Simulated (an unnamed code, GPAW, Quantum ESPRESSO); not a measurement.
# Photoemission of the MXene Zr3N2 with OH ends, part 4 of 9

What would XPS and angle-resolved spectra of the MXene Zr3N2 with OH ends look like?

unnamed code, Quantum ESPRESSO 7.5 and GPAW 26.7.0; DFT, PBE, plane-wave PAW, default files, scalar-relativistic (the session's first sound run).

So far, work function, upper face (eV): step 2 (relaxing the atoms) 2.34; step 3 (layer-resolved bands, DOS and potential) 2.34.

### Step 4. The same cell in Quantum ESPRESSO

This step: DFT, PBE, plane waves, ultrasoft GBRV pseudopotentials, scalar-relativistic (Quantum ESPRESSO 7.5).

The main run's cell is run in Quantum ESPRESSO, with other potentials, to see which digits hang on the program.

File scf.in:

```
&control
  calculation = 'scf'
  prefix = 'pes'
  outdir = './tmp'
  pseudo_dir = './pp'
  tprnfor = .true.
/
&system
  ibrav = 0
  nat = 9
  ntyp = 4
  ecutwfc = 40.0
  ecutrho = 200.0
  occupations = 'smearing'
  nbnd = 39
  smearing = 'fd'
  degauss = 0.00367
/
&electrons
  conv_thr = 5.4e-08
  mixing_beta = 0.3
  electron_maxstep = 120
  mixing_mode = 'local-TF'
/
ATOMIC_SPECIES
H 1.0080 h_pbe_v1.4.uspp.F.UPF
O 15.9990 o_pbe_v1.2.uspp.F.UPF
Zr 91.2240 zr_pbe_v1.uspp.F.UPF
N 14.0070 n_pbe_v1.2.uspp.F.UPF
CELL_PARAMETERS angstrom
 3.256329625 0.000000000 -0.000000000
 -1.628164812 2.820064178 0.000000000
 -0.000000000 0.000000000 24.260000000
ATOMIC_POSITIONS crystal
H 0.666666667 0.333333333 0.701609543
O 0.666666667 0.333333333 0.661317055
Zr 0.333333333 0.666666667 0.605351351
N 0.000000000 0.000000000 0.555540613
Zr 0.666666667 0.333333333 0.500000000
N 0.333333333 0.666666667 0.444459387
Zr 0.000000000 0.000000000 0.394648649
O 0.666666667 0.333333333 0.338682945
H 0.666666667 0.333333333 0.298390457
K_POINTS automatic
12 12 1 0 0 0
```

Command:

```
$ OMP_NUM_THREADS=1 mpirun -n 8 pw.x -nk 8 -in scf.in > scf.out
```

Log:

```text
Program PWSCF v.7.5 starts

     This program is part of the open-source Quantum ESPRESSO suite
     for quantum simulation of materials; please cite
         "P. Giannozzi et al., J. Phys.:Condens. Matter 21 395502 (2009);
         "P. Giannozzi et al., J. Phys.:Condens. Matter 29 465901 (2017);
         "P. Giannozzi et al., J. Chem. Phys. 152 154105 (2020);
          URL
     in publications or presentations arising from this work. More details at

     Parallel version (MPI & OpenMP), running on       8 processor cores
     Number of MPI processes:                 8
     Threads/MPI process:                     1

     MPI processes distributed on     1 nodes
     16884 MiB available memory on the printing compute node when the environment starts

     Current dimensions of program PWSCF are:
     Max number of different atomic species (ntypx) = 10
     Max number of k-points (npk) =  40000
     Max angular momentum in pseudopotentials (lmaxx) =  4
     Message from routine setup:
     using ibrav=0 with symmetry is DISCOURAGED, use correct ibrav instead

     K-points division:     npool     =       8
     Subspace diagonalization in iterative solution of the eigenvalue problem:
     a serial algorithm will be used

     G-vector sticks info
     --------------------
     sticks:   dense  smooth     PW     G-vecs:    dense   smooth      PW
     Sum         511     421    121                71661    51533    8635

     Using Slab Decomposition

     bravais-lattice index     =            0
     lattice parameter (alat)  =       6.1536  a.u.
     unit-cell volume          =    1503.4007 (a.u.)^3
     number of atoms/cell      =            9
     number of atomic types    =            4
     number of electrons       =        60.00
     number of Kohn-Sham states=           39
     kinetic-energy cutoff     =      40.0000  Ry
     charge density cutoff     =     200.0000  Ry
     scf convergence threshold =      5.4E-08
     mixing beta               =       0.3000
     number of iterations used =            8  local-TF  mixing
     Exchange-correlation= SLA  PW   PBE  PBE
                           (   1   4   3   4   0   0   0)

     celldm(1)=   6.153571  celldm(2)=   0.000000  celldm(3)=   0.000000
     celldm(4)=   0.000000  celldm(5)=   0.000000  celldm(6)=   0.000000

     crystal axes: (cart. coord. in units of alat)
               a(1) = (   1.000000   0.000000  -0.000000 )
               a(2) = (  -0.500000   0.866025   0.000000 )
               a(3) = (  -0.000000   0.000000   7.450106 )

     reciprocal axes: (cart. coord. in units 2 pi/alat)
               b(1) = (  1.000000  0.577350  0.000000 )
               b(2) = ( -0.000000  1.154701 -0.000000 )
               b(3) = (  0.000000  0.000000  0.134226 )

     PseudoPot. # 1 for H  read from file:
     ./pp/h_pbe_v1.4.uspp.F.UPF
     Pseudo is Ultrasoft, Zval =  1.0
     Generated by new atomic code, or converted to UPF format
     Using radial grid of  615 points,  2 beta functions with:
                l(1) =   0
                l(2) =   0
     Q(r) pseudized with  8 coefficients,  rinner =    0.700

     PseudoPot. # 2 for O  read from file:
     ./pp/o_pbe_v1.2.uspp.F.UPF
     Pseudo is Ultrasoft + core correction, Zval =  6.0
     Generated by new atomic code, or converted to UPF format
     Using radial grid of  737 points,  5 beta functions with:
                l(1) =   0
                l(2) =   0
                l(3) =   1
                l(4) =   1
                l(5) =   2
     Q(r) pseudized with  8 coefficients,  rinner =    0.900   0.900   0.900
                                                       0.900   0.900

     PseudoPot. # 3 for Zr read from file:
     ./pp/zr_pbe_v1.uspp.F.UPF
     Pseudo is Ultrasoft + core correction, Zval = 12.0
     Generated by new atomic code, or converted to UPF format
     Using radial grid of  887 points,  6 beta functions with:
                l(1) =   0
                l(2) =   0
                l(3) =   1
                l(4) =   1
                l(5) =   2
                l(6) =   2
     Q(r) pseudized with  6 coefficients,  rinner =    1.200   1.200   1.200
                                                       1.200   1.200

     PseudoPot. # 4 for N  read from file:
     ./pp/n_pbe_v1.2.uspp.F.UPF
     Pseudo is Ultrasoft + core correction, Zval =  5.0
     Generated by new atomic code, or converted to UPF format
     Using radial grid of  729 points,  4 beta functions with:
                l(1) =   0
                l(2) =   0
                l(3) =   1
                l(4) =   1
     Q(r) pseudized with  8 coefficients,  rinner =    0.900   0.900   0.900

     atomic species   valence    mass     pseudopotential
     H                 1.00     1.00800     H ( 1.00)
     O                 6.00    15.99900     O ( 1.00)
     Zr               12.00    91.22400     Zr( 1.00)
     N                 5.00    14.00700     N ( 1.00)

     12 Sym. Ops., with inversion, found ( 6 have fractional translation)

   Cartesian axes

     site n.     atom                  positions (alat units)
         1        H      tau(   1) = (   0.5000000   0.2886751   5.2270653  )
         2        O      tau(   2) = (   0.5000000   0.2886751   4.9268820  )
         3        Zr     tau(   3) = (  -0.0000000   0.5773503   4.5099316  )
         4        N      tau(   4) = (   0.0000000   0.0000000   4.1388363  )
         5        Zr     tau(   5) = (   0.5000000   0.2886751   3.7250529  )
         6        N      tau(   6) = (  -0.0000000   0.5773503   3.3112694  )
         7        Zr     tau(   7) = (   0.0000000   0.0000000   2.9401742  )
         8        O      tau(   8) = (   0.5000000   0.2886751   2.5232237  )
         9        H      tau(   9) = (   0.5000000   0.2886751   2.2230405  )

     number of k points=    19  Fermi-Dirac smearing, width (Ry)=  0.0037
                       cart. coord. in units 2pi/alat
        k(    1) = (   0.0000000   0.0000000   0.0000000), wk =   0.0138889
        k(    2) = (   0.0000000   0.0962250   0.0000000), wk =   0.0833333
        k(    3) = (   0.0000000   0.1924501   0.0000000), wk =   0.0833333
        k(    4) = (   0.0000000   0.2886751   0.0000000), wk =   0.0833333
        k(    5) = (   0.0000000   0.3849002   0.0000000), wk =   0.0833333
        k(    6) = (   0.0000000   0.4811252   0.0000000), wk =   0.0833333
        k(    7) = (   0.0000000  -0.5773503   0.0000000), wk =   0.0416667
        k(    8) = (   0.0833333   0.1443376   0.0000000), wk =   0.0833333
        k(    9) = (   0.0833333   0.2405626   0.0000000), wk =   0.1666667
[...]
total energy              =    -405.44526811 Ry
     estimated scf accuracy    <       0.00013298 Ry

     iteration # 19     ecut=    40.00 Ry     beta= 0.30
     Davidson diagonalization with overlap
     ethr =  6.60E-08,  avg # of iterations =  4.6

     negative rho (up, down):  1.868E-01 0.000E+00

     total energy              =    -405.44528699 Ry
     estimated scf accuracy    <       0.00017004 Ry

     iteration # 20     ecut=    40.00 Ry     beta= 0.30
     Davidson diagonalization with overlap
     ethr =  6.60E-08,  avg # of iterations =  2.2

     negative rho (up, down):  1.868E-01 0.000E+00

     total energy              =    -405.44529541 Ry
     estimated scf accuracy    <       0.00000277 Ry

     iteration # 21     ecut=    40.00 Ry     beta= 0.30
     Davidson diagonalization with overlap
     ethr =  4.61E-09,  avg # of iterations =  3.0

     negative rho (up, down):  1.868E-01 0.000E+00

     total energy              =    -405.44529494 Ry
     estimated scf accuracy    <       0.00002135 Ry

     iteration # 22     ecut=    40.00 Ry     beta= 0.30
     Davidson diagonalization with overlap
     ethr =  4.61E-09,  avg # of iterations =  1.9

     negative rho (up, down):  1.868E-01 0.000E+00

     End of self-consistent calculation

          k = 0.0000 0.0000 0.0000 (  6441 PWs)   bands (ev):

   -44.9211 -44.9124 -44.4732 -23.5068 -23.2343 -22.6716 -22.6716 -22.6675
   -22.6675 -22.4905 -22.2278 -22.2278 -17.0309 -17.0228 -10.8787  -9.9134
    -5.1682  -5.0721  -1.8416  -1.2361  -1.2361  -1.0255  -1.0255   0.0922
     0.0922   0.2392   1.1130   1.1130   4.5574   4.6909   4.6909   4.8278
     4.8378   5.5764   5.8816   5.8816   6.5509   6.6629   7.1431

          k = 0.0000 0.0962 0.0000 (  6411 PWs)   bands (ev):

   -44.9146 -44.9064 -44.4679 -23.4812 -23.2237 -22.7523 -22.7344 -22.6853
   -22.6794 -22.4674 -22.2796 -22.2377 -17.0133 -17.0071 -10.8069  -9.9372
    -5.1400  -5.0769  -1.8743  -1.1964  -1.1885  -1.0081  -0.9305  -0.2702
     0.0731   0.4439   0.7952   1.0251   4.3095   4.6550   4.8549   4.9055
     5.0118   5.5794   5.8135   6.0010   6.8057   6.9667   6.9996

          k = 0.0000 0.1925 0.0000 (  6417 PWs)   bands (ev):

   -44.8969 -44.8901 -44.4534 -23.4109 -23.1995 -22.9387 -22.9027 -22.7224
   -22.7118 -22.4435 -22.4121 -22.2647 -16.9713 -16.9686 -10.6198 -10.0059
    -5.0820  -5.0629  -1.8577  -1.2309  -1.1115  -0.9770  -0.8385  -0.5613
     0.0262   0.1441   0.4788   0.8526   3.6209   4.8433   5.1281   5.3119
     5.3441   5.4384   6.0963   6.3354   7.0613   7.2279   7.4240

          k = 0.0000 0.2887 0.0000 (  6417 PWs)   bands (ev):

   -44.8724 -44.8675 -44.4334 -23.3313 -23.2093 -23.1378 -23.0961 -22.7723
   -22.7557 -22.5711 -22.4354 -22.3014 -16.9263 -16.9257 -10.4157 -10.0740
    -5.0180  -5.0071  -1.7828  -1.5747  -1.1143  -1.0645  -0.9728  -0.5317
    -0.1630  -0.0225   0.3650   0.7579   2.9383   4.7800   5.4584   5.6643
     5.9939   6.0212   6.5005   6.8461   7.0814   7.7156   7.8602

          k = 0.0000 0.3849 0.0000 (  6413 PWs)   bands (ev):

[...]
6.7686   6.7977   6.9689   7.1588   7.4663   8.1126   8.3056

          k = 0.0000 0.4811 0.0000 (  6432 PWs)   bands (ev):

[...]
7.2251   7.5256   7.5972   7.7631   8.0232   8.4843   8.7267

          k = 0.0000-0.5774 0.0000 (  6432 PWs)   bands (ev):

[...]
7.7929   7.8447   7.9475   7.9924   8.2696   8.6154   8.8661

          k = 0.0833 0.1443 0.0000 (  6397 PWs)   bands (ev):

[...]
5.4748   5.5378   5.8363   6.2624   7.0152   7.1786   7.2724

          k = 0.0833 0.2406 0.0000 (  6404 PWs)   bands (ev):

[...]
5.6178   5.9459   6.2369   6.7934   7.2265   7.4196   7.6452

          k = 0.0833 0.3368 0.0000 (  6425 PWs)   bands (ev):

[...]
6.2935   6.5280   6.9858   7.1797   7.4554   7.9215   7.9778

          k = 0.0833 0.4330 0.0000 (  6432 PWs)   bands (ev):

[...]
7.0324   7.1326   7.3318   7.6362   7.9846   8.3498   8.4713

          k = 0.0833 0.5292 0.0000 (  6446 PWs)   bands (ev):

[...]
7.3860   7.6162   7.7884   8.1513   8.2220   8.8111   8.8348

          k = 0.1667 0.2887 0.0000 (  6424 PWs)   bands (ev):

[...]
6.1659   6.2218   7.1554   7.3797   7.5452   7.6206   7.8478

          k = 0.1667 0.3849 0.0000 (  6435 PWs)   bands (ev):

[...]
6.8848   7.0014   7.4135   7.7561   7.8802   8.0550   8.4434

          k = 0.1667 0.4811 0.0000 (  6428 PWs)   bands (ev):

[...]
7.3095   7.4286   7.6411   7.9897   8.2027   8.3669   9.0143

          k = 0.1667 0.5774 0.0000 (  6422 PWs)   bands (ev):

[...]
7.1478   7.2489   7.4559   8.4413   8.4461   8.8071   8.9935

          k = 0.2500 0.4330 0.0000 (  6416 PWs)   bands (ev):

[...]
7.3296   7.6061   7.6922   7.8269   7.9974   8.2129   9.0537

          k = 0.2500 0.5292 0.0000 (  6434 PWs)   bands (ev):

   -44.8141 -44.8139 -44.3857 -23.4548 -23.3948 -23.2092 -23.1568 -23.0561
   -22.9977 -22.6913 -22.5754 -22.4660 -16.8387 -16.8378 -10.2301  -9.9904
    -4.8248  -4.8226  -2.0265  -1.9625  -1.6032  -1.3728  -1.0854  -0.3366
    -0.2728  -0.1443  -0.0871   0.0749   4.1859   5.3250   5.5582   6.3766
     6.6151   7.1910   7.7418   8.1909   8.4867   8.7412   9.0082

          k = 0.3333 0.5774 0.0000 (  6414 PWs)   bands (ev):

   -44.8108 -44.8108 -44.3830 -23.3555 -23.3098 -23.3098 -23.2791 -23.0338
   -23.0338 -22.6450 -22.6450 -22.4762 -16.8316 -16.8307 -10.1027 -10.1027
    -4.8163  -4.8152  -1.8425  -1.8425  -1.5537  -1.5537  -1.3688  -0.2647
    -0.2647  -0.1730  -0.0567  -0.0567   5.3083   5.3663   5.3663   5.9408
     6.5159   6.5159   8.1617   8.1986   8.1986   9.1125   9.1329

     the Fermi energy is     4.9933 ev

!    total energy              =    -405.44529651 Ry
     estimated scf accuracy    <       0.00000005 Ry
     smearing contrib. (-TS)   =      -0.00123893 Ry
     internal energy E=F+TS    =    -405.44405759 Ry

     The total energy is F=E-TS. E is the sum of the following terms:
     one-electron contribution =   -4151.36761569 Ry
     hartree contribution      =    2087.58430508 Ry
     xc contribution           =     -80.58814843 Ry
     ewald contribution        =    1738.92740145 Ry

     convergence has been achieved in  22 iterations

     negative rho (up, down):  1.868E-01 0.000E+00

     Forces acting on atoms (cartesian axes, Ry/au):

     atom    1 type  1   force =     0.00000000    0.00000000    0.01789919
     atom    2 type  2   force =     0.00000000    0.00000000   -0.01723497
     atom    3 type  3   force =    -0.00000000    0.00000000   -0.00061443
     atom    4 type  4   force =     0.00000000   -0.00000000   -0.00021158
     atom    5 type  3   force =     0.00000000    0.00000000    0.00000000
     atom    6 type  4   force =    -0.00000000   -0.00000000    0.00021158
     atom    7 type  3   force =     0.00000000    0.00000000    0.00061443
     atom    8 type  2   force =     0.00000000    0.00000000    0.01723497
     atom    9 type  1   force =     0.00000000   -0.00000000   -0.01789919

     Total force =     0.035152     Total SCF correction =     0.000730

     XML data file, charge density, pseudopotentials, collected wavefunctions

     Called by init_run:

     Called by electrons:

     Called by c_bands:

     Called by *egterg:

     Called by h_psi:

     General routines

     Parallel routines

=------------------------------------------------------------------------------=
   JOB DONE.
=------------------------------------------------------------------------------=
```

The job ended (8 MPI ranks of Arm Neoverse V1, shared host).

This step gave:

| Property | Result |
| --- | --- |
| free energy | -5516.3643 eV |
| Fermi energy | 4.993 eV |

### Step 5. Quantum ESPRESSO: planar potential

pp.x writes the bare plus Hartree potential and average.x takes its planar mean, whose flat part in the vacuum is the vacuum level.

File pp.in:

```
&inputpp
  prefix = 'pes'
  outdir = './tmp'
  filplot = 'v.dat'
  plot_num = 11
/
```

File average.in:

```
1
v.dat
1.0
400
3
3.779
```

Command:

```
$ OMP_NUM_THREADS=1 pp.x -in pp.in > pp.out
$ OMP_NUM_THREADS=1 average.x < average.in > average.out
```

Log:

```text
[banner, memory and clock lines left out]
Program POST-PROC v.7.5 starts

          URL

     ./tmp/pes.save/

     IMPORTANT: XC functional enforced from input :
     Exchange-correlation= PBE
                           (   1   4   3   4   0   0   0)
     Any further DFT definition will be discarded
     Please, verify this is what you really want

     G-vector sticks info

     Check: negative core charge=   -0.000001

     negative rho (up, down):  1.868E-01 0.000E+00

     Calling punch_plot, plot_num =  11
     Writing data to file  v.dat
     Message from routine chdens:
     namelist plot not found or invalid, exiting
```

Numbers from this step:

```
work function, upper face : 2.352 eV
work function, lower face : 2.352 eV
```

From the Fermi level. The planar mean, electrostatic potential by z:

| z (Å) | planar mean, electrostatic potential (eV) |
| --- | --- |
| 0 | 2.35 |
| 1 | 2.35 |
| 2 | 2.35 |
| 3 | 2.34 |
| 4 | 2.29 |
| 5 | 2.13 |
| 6 | 1.60 |
| 7 | -0.505 |
| 8 | -5.67 |
| 9 | -12.7 |
| 10 | -17.6 |
| 11 | -8.95 |
| 12 | -25.9 |
| 13 | -6.83 |
| 14 | -10.3 |
| 15 | -21.8 |
| 16 | -8.12 |
| 17 | -0.973 |
| 18 | 1.34 |
| 19 | 2.04 |
| 20 | 2.27 |
| 21 | 2.33 |
| 22 | 2.35 |
| 23 | 2.35 |
| 24 | 2.35 |

(Part 4 of 9 ends here.)

[Logs are printed without paths, hosts, clocks, repeated set-up lines and the standing remarks that a program may print on its own settings, such as how far it seeks lower states.]

[Hosts, paths, dates, database ids (printed as entryN), source tags and the programs' standing remarks are cut or masked in the printed files.]

[Maps of the electrostatic potential energy from the unnamed code leave out the sawtooth potential of an applied field or a dipole correction, so their vacuum need not be flat; work functions include it.]
